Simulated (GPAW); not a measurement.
Entries from a set of simulations; values are calculated unless marked as measured.

```
! title: How the form of the self-energy moves the gap of TiS2 (2H monolayer)
! method: DFT, LDA, plane waves, PAW (and 3 further levels or steps)
! program: GPAW 26.7.0
! settings of one run: cutoff 450 eV, GPAW PAW setups 1.2.1 data release, 9×9×1 k-mesh, nbands 224
! cost: 4 runs, 8.3 min in all on 4 MPI ranks of Arm Neoverse V1, shared host (the runs of this entry)
! notes: The structure was relaxed with LDA. Bands and cutoff are finite, so the gap is not at the basis limit. The miss can reach some tenths of an eV and take either sign; the mesh is an error of its own. The program warns of a poor linear fit in the extrapolation of some level, so the extrapolated values are rough.
! one-shot HSE06: 1.836 eV
! G0W0, extrapolated in the cutoff: 1.731 eV
! one-shot PBE0: 2.504 eV
! known limits: not at the basis limit
CELL_PARAMETERS angstrom
3.25481 0.00000 0.00000
-1.62741 2.81875 0.00000
0.00000 0.00000 14.40000
ATOMIC_POSITIONS crystal
Ti 0.33333 0.66667 0.50000
S 0.66667 0.33333 0.60406
S 0.66667 0.33333 0.39594
```

[Paths, hosts, dates, memory and timing lines, banners, echoed tables and standing remarks are left out of the program output.]

[Logs are printed without paths, hosts, clocks, repeated set-up lines and the standing remarks that a program may print on its own settings, such as how far it seeks lower states.]

[Runs of the session that timed out or met a known fault of the program may be left out.]

[Hosts, paths, dates, database ids (printed as entryN), source tags and the programs' standing remarks are cut or masked in the printed files.]
